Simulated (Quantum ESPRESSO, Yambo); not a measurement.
# TlSe (GaSe-type monolayer): G0W0 with Yambo, start to end, part 2 of 3

Wanted: ground state, empty states, screening and self-energy for TlSe (GaSe-type monolayer).

Quantum ESPRESSO 7.5 and Yambo 5.3.0; PBE and many-body steps on it, plane waves. Known limits of the many-body steps: not at the basis limit; no spin-orbit coupling.

So far. Step 2 (Ground state): The gap is indirect, with the least direct gap 0.09 eV higher. Step 3 (Bands along the symmetry lines): The gap is 0.485 eV, −0.003 eV from the run before at this level.

### Step 4. Empty states on the mesh, 6×6×1 mesh, 215 bands

Level of this step: DFT, PBE, plane waves, norm-conserving pseudopotentials (Quantum ESPRESSO).

The sums over transitions need many empty states on a uniform mesh; this step solves for them.

pw.in

```
&control
  calculation = 'nscf'
  prefix = 'x'
  outdir = 'o'
  pseudo_dir = 'pseudo'
/
&system
  ibrav = 0
  nat = 4
  ntyp = 2
  ecutwfc = 104.0
  nbnd = 215
  force_symmorphic = .true.
/
&electrons
  conv_thr = 1e-9
  electron_maxstep = 80
  diago_full_acc = .true.
  diago_thr_init = 5e-6
/
ATOMIC_SPECIES
  Tl 204.38 Tl.upf
  Se 78.971 Se.upf
CELL_PARAMETERS angstrom
  4.2425678541 -0.0000000000 0.0000000000
  -2.1212839270 3.6741715389 0.0000000000
  0.0000000000 0.0000000000 19.0000000000
ATOMIC_POSITIONS crystal
  Tl 0.3333333333 0.6666666667 0.5765900507
  Tl 0.3333333333 0.6666666667 0.4234099493
  Se 0.6666666667 0.3333333333 0.6442180539
  Se 0.6666666667 0.3333333333 0.3557819461
K_POINTS automatic
  6 6 1 0 0 0
```

The run is started by

```console
$ OMP_NUM_THREADS=1 mpirun -n 4 pw.x -nk 4 -in pw.in > pw.out
```

What it wrote:

```text
[banner, memory and clock lines left out]
Program PWSCF v.7.5 starts

     Atomic positions and unit cell read from directory:
     o/x.save/

     Message from routine setup:
     using ibrav=0 with symmetry is DISCOURAGED, use correct ibrav instead

     G-vector sticks info

     bravais-lattice index     =            0
     lattice parameter (alat)  =       8.0173  a.u.
     unit-cell volume          =    1998.6577 (a.u.)^3
     number of atoms/cell      =            4
     number of atomic types    =            2
     number of electrons       =        90.00
     number of Kohn-Sham states=          215
     kinetic-energy cutoff     =     104.0000  Ry
     charge density cutoff     =     416.0000  Ry
     Exchange-correlation= PBE
                           (   1   4   3   4   0   0   0)

     celldm(1)=   8.017291  celldm(2)=   0.000000  celldm(3)=   0.000000
     celldm(4)=   0.000000  celldm(5)=   0.000000  celldm(6)=   0.000000

     crystal axes: (cart. coord. in units of alat)
               a(1) = (   1.000000  -0.000000   0.000000 )
               a(2) = (  -0.500000   0.866025   0.000000 )
               a(3) = (   0.000000   0.000000   4.478420 )

     reciprocal axes: (cart. coord. in units 2 pi/alat)
               b(1) = (  1.000000  0.577350 -0.000000 )
               b(2) = (  0.000000  1.154701 -0.000000 )
               b(3) = ( -0.000000 -0.000000  0.223293 )
     Pseudo is Norm-conserving + core correction, Zval = 21.0
     Generated using ONCVPSP code by D. R. Hamann
     Using radial grid of 2026 points,  7 beta functions with:
     Pseudo is Norm-conserving + core correction, Zval = 24.0
     Generated using ONCVPSP code by D. R. Hamann
     Using radial grid of 1214 points,  6 beta functions with:
     Tl               21.00   204.38000     Tl( 1.00)
     Se               24.00    78.97100     Se( 1.00)

     12 Sym. Ops. (no inversion) found

   Cartesian axes

     site n.     atom                  positions (alat units)
         1        Tl     tau(   1) = (  -0.0000000   0.5773503   2.5822123  )
         2        Tl     tau(   2) = (  -0.0000000   0.5773503   1.8962075  )
         3        Se     tau(   3) = (   0.5000000   0.2886751   2.8850789  )
         4        Se     tau(   4) = (   0.5000000   0.2886751   1.5933409  )

     number of k points=     7
                       cart. coord. in units 2pi/alat
        k(    1) = (   0.0000000   0.0000000   0.0000000), wk =   0.0555556
        k(    2) = (   0.0000000   0.1924501   0.0000000), wk =   0.3333333
        k(    3) = (   0.0000000   0.3849002   0.0000000), wk =   0.3333333
        k(    4) = (   0.0000000  -0.5773503   0.0000000), wk =   0.1666667
        k(    5) = (   0.1666667   0.2886751   0.0000000), wk =   0.3333333
        k(    6) = (   0.1666667   0.4811252   0.0000000), wk =   0.6666667
        k(    7) = (   0.3333333   0.5773503   0.0000000), wk =   0.1111111

     Dense  grid:   286007 G-vectors     FFT dimensions: (  54,  54, 240)

     The potential is recalculated from file :
     o/x.save/charge-density

     Starting wfcs are   52 randomized atomic wfcs +  163 random wfcs

     Band Structure Calculation

     End of band structure calculation

          k = 0.0000 0.0000 0.0000 ( 35703 PWs)   bands (ev):

  -207.0762-207.0762-146.5683-146.5683-146.5683-146.5683-146.5176-146.5176
  -126.0662-126.0656 -71.1834 -71.1655 -71.1655 -71.1638 -71.1638 -71.1608
   -46.7466 -46.7466 -46.7466 -46.7466 -46.6982 -46.6982 -46.6982 -46.6982
   -46.6823 -46.6823 -12.3303 -12.2952 -11.0719 -10.8312 -10.8312 -10.6822
   -10.6822 -10.6748 -10.6748 -10.4451 -10.4451 -10.2593  -5.8069  -3.6038
[...]
[... 15 further rows ...]
[...]
40.0792  40.0792  40.1673  40.3718  40.3718  40.4031  40.7312

          k = 0.0000 0.1925 0.0000 ( 35763 PWs)   bands (ev):

  -207.0762-207.0762-146.5683-146.5683-146.5683-146.5683-146.5176-146.5176
  -126.0662-126.0656 -71.1834 -71.1655 -71.1655 -71.1639 -71.1638 -71.1608
[...]
[... 15 further rows ...]
[...]
40.1866  40.3204  40.5642  40.6370  40.9875  41.0080  41.0438

          k = 0.0000 0.3849 0.0000 ( 35784 PWs)   bands (ev):

  -207.0762-207.0762-146.5683-146.5683-146.5683-146.5683-146.5176-146.5176
  -126.0662-126.0656 -71.1834 -71.1656 -71.1655 -71.1639 -71.1639 -71.1608
[...]
14.0102  14.0569  14.1775  14.5061  14.5711  15.3840  15.5606  15.6367
     [... 15 further rows ...]
    38.5381  38.6043  39.0539  39.0742  39.2416  39.2916  39.5231  39.5928
    39.8303  39.8545  39.9786  40.0902  40.1695  40.5208  40.5509

          k = 0.0000-0.5774 0.0000 ( 35804 PWs)   bands (ev):

     [... further k-points ...]

     highest occupied, lowest unoccupied level (ev):     0.0982    0.5981

     XML data file, pseudopotentials, collected wavefunctions
```

Run time: 4 min. Hardware: 4 MPI ranks of Arm Neoverse V1, shared host; peak memory 3.1 GiB.

This step gave:

```
gap                                                           : 0.4999 eV
k of the valence top                                          : 0, 0.1667, 0
k of the conduction bottom                                    : 0, 0, 0
least direct gap                                              : 0.5736 eV
k points computed                                             : 7
lowest point of the top converged band, above the valence top : 39.99 eV
```

On this mesh the gap is 0.500 eV.

### Step 5. Conversion and set-up

This step: Yambo 5.3.0; conversion and set-up on PBE, plane waves, norm-conserving pseudopotentials.

The states are converted to the many-body program's format and the q mesh is built.

The run is started by

```console
$ (cd o/x.save; p2y > p2y.log; mv SAVE ../..); yambo > setup.log
```

What it wrote:

```text
 Yambo, version 5.3.0

 [02] CORE Variables Setup
 =========================

  [02.01] Unit cells
  ==================

  Cell kind             :  HCP
  Atoms in the cell     :  Tl  Se
  number of Tl atoms    :  2
  number of Se atoms    :  2

  List of atomic masses
  Mass of Tl    :  204.3800
  Mass of Se    :  78.97100

  List of atomic coordinates    : [cc]
  Tl1       : -0.33787E-09   4.6288       20.702      order 1
  Tl2       : -0.33787E-09   4.6288       15.202      order 2
  Se1       :   4.00865   2.31439  23.13052  order 3
  Se2       :   4.00865   2.31439  12.77428  order 4

  Alat factors          :   8.01729   6.94318  35.90480 [a.u.]
  Direct lattice volume :   1998.66    [a.u.]
  Direct lattice vectors:  A[ 1 ]  A[ 2 ]  A[ 3 ]
   A[ 1 ]:  1.000000 -0.000000  0.000000  [iru]
   8.017291 -0.000000  0.000000  [cc]
   A[ 2 ]: -0.500000  1.000000  0.000000  [iru]
  -4.008646  6.943178  0.000000  [cc]
   A[ 3 ]:  0.000000  0.000000  1.000000  [iru]
    0.00000   0.00000  35.90480  [cc]

  Recip. lattice volume :  0.124108 [a.u.]
  Recip. lattice vectors:  B[ 1 ]  B[ 2 ]  B[ 3 ]
   B[ 1 ]:  1.000000  0.500000  0.000000  [iku]
   0.783704  0.452472 -0.000000  [cc]
   B[ 2 ]:  0.000000  1.000000  0.000000  [iku]
   0.000000  0.904944 -0.000000  [cc]
   B[ 3 ]:  0.000000  0.000000  1.000000  [iku]
  -0.000000 -0.000000  0.174996  [cc]

  [02.02] Symmetries
  ==================

  Inversion symmetry    : yes
  Spatial inversion     : no
  Inversion index       :  13
  K-space Time-reversal : yes
  Magnetic symmetries   : no
  Time-reversal derived K-space symmetries:  13  24
  Group table correct   : yes
  Symmetries units      :  [cc]

   [S  1]:   1.0000       0.0000       0.0000     -0.68605E-17   1.0000       0.0000       0.0000       0.0000       1.0000
   [S  2]:  -1.0000       0.0000       0.0000      0.27217E-10   1.0000       0.0000       0.0000       0.0000      -1.0000
   [S  3]: -0.500000  0.866025  0.000000 -0.866025 -0.500000  0.000000  0.000000  0.000000  1.000000
[...]
[S  9]: -0.500000 -0.866025  0.000000  0.866025 -0.500000  0.000000  0.000000  0.000000 -1.000000
   [S 10]: -0.500000  0.866025  0.000000 -0.866025 -0.500000  0.000000  0.000000  0.000000 -1.000000
     [... 12 further rows ...]
   [S*23]: -0.500000 -0.866025 -0.000000 -0.866025  0.500000 -0.000000 -0.000000 -0.000000 -1.000000
   [S*24]: -0.500000  0.866025 -0.000000  0.866025  0.500000 -0.000000 -0.000000 -0.000000 -1.000000

  [02.03] Reciprocal space
  ========================

  nG shells         :  12165
  nG charge         :  286007
  nG WFs            :   41371
  nC WFs            :   35889
  G-vecs. in first 80 shells:  [ Number ]
     1    3    5    7    9   11   17   29   41
    53   55   67   69   81   93   95  107  113
   115  127  139  151  163  175  177  189  195
[...]
777   789   801   825   837   849   861   873
  ...
[...]
K/Q-points units:
  rlu = crystal or reduced units; cc = cartesian coordinates; iku = interal k-units

  K [1]          [rlu]:  0.000000  0.000000  0.000000
         WF components:   35703
  K [2]          [rlu]:  0.000000  0.166667  0.000000
         WF components:   35763
  K [3]          [rlu]:  0.000000  0.333333  0.000000
         WF components:   35784
  K [4]          [rlu]:  0.000000 -0.500000  0.000000
         WF components:   35804
  K [5]          [rlu]:  0.166667  0.166667  0.000000
         WF components:   35783
  K [6]          [rlu]:  0.166667  0.333333  0.000000
         WF components:   35852
  K [7]          [rlu]:  0.333333  0.333333  0.000000
         WF components:   35889

  [02.05] Energies & Occupations
  ==============================

  [X] === General ===
  [X] Electronic Temperature                        :  0.000000  0.000000 [eV K]
  [X] Bosonic    Temperature                        :  0.000000  0.000000 [eV K]
  [X] Finite Temperature mode                       : no
  [X] El. density                                   :  0.30388E+24 [cm-3]
  [X] Fermi Level                                   :  0.098197 [eV]

  [X] === Gaps and Widths ===
  [X] Conduction Band Min                           :  0.499868 [eV]
  [X] Valence Band Max                              :  0.000000 [eV]
  [X] Filled Bands                                  :   45
  [X] Empty Bands                                   :   46  215
  [X] Direct Gap                                    :  0.573623 [eV]
  [X] Direct Gap localized at k                     :  1
  [X] Indirect Gap                                  :  0.499868 [eV]
  [X] Indirect Gap between kpts                     :  2  1
  [X] Last valence band width                       :  1.132576 [eV]
  [X] 1st conduction band width                     :  1.133466 [eV]

  E @ K [1]:  [eV]
  -207.1744 -207.1744 -146.6665 -146.6665 -146.6665 -146.6665 -146.6158 -146.6158
[...]
occ @ K [1]
[...]
E @ K [2]:  [eV]
[...]
occ @ K [2]
[...]
E @ K [3]:  [eV]
[...]
occ @ K [3]
[...]
E @ K [4]:  [eV]
[...]
occ @ K [4]
[...]
E @ K [5]:  [eV]
[...]
occ @ K [5]
[...]
E @ K [6]:  [eV]
[...]
occ @ K [6]
[...]
E @ K [7]:  [eV]
[...]
occ @ K [7]
[...]
0.000000  0.000000  0.000000  0.000000  0.000000  0.000000  0.000000  0.000000
   0.000000  0.000000  0.000000  0.000000  0.000000  0.000000  0.000000  0.000000

 [03] Transferred momenta grid and indexing
 ==========================================

 IBZ Q-points                                      :   7
 BZ  Q-points                                      :   36

 K/Q-points units:
 rlu = crystal or reduced units; cc = cartesian coordinates; iku = interal k-units

 Q [1]          [rlu]:  0.000000  0.000000  0.000000
 Q [2]          [rlu]: -0.13203E-17  0.16667       0.0000
 Q [3]          [rlu]: -0.26406E-17  0.33333       0.0000
 Q [4]          [rlu]:  0.39609E-17 -0.50000       0.0000
 Q [5]          [rlu]:  0.166667  0.166667  0.000000
 Q [6]          [rlu]:  0.166667  0.333333  0.000000
 Q [7]          [rlu]:  0.333333  0.333333  0.000000

  [03.01] X indexes
  =================

   [03.01.01] Sigma indexes
   ========================

 [06] Game Over & Game summary
```

(Part 2 of 3 ends here.)

[Paths, hosts, dates, memory and timing lines, banners, echoed tables and standing remarks are left out of the program output.]

[Logs are printed without paths, hosts, clocks, repeated set-up lines and the standing remarks that a program may print on its own settings, such as how far it seeks lower states.]

[Runs of the session that timed out or met a known fault of the program may be left out.]

[Hosts, paths, dates, database ids (printed as entryN), source tags and the programs' standing remarks are cut or masked in the printed files.]
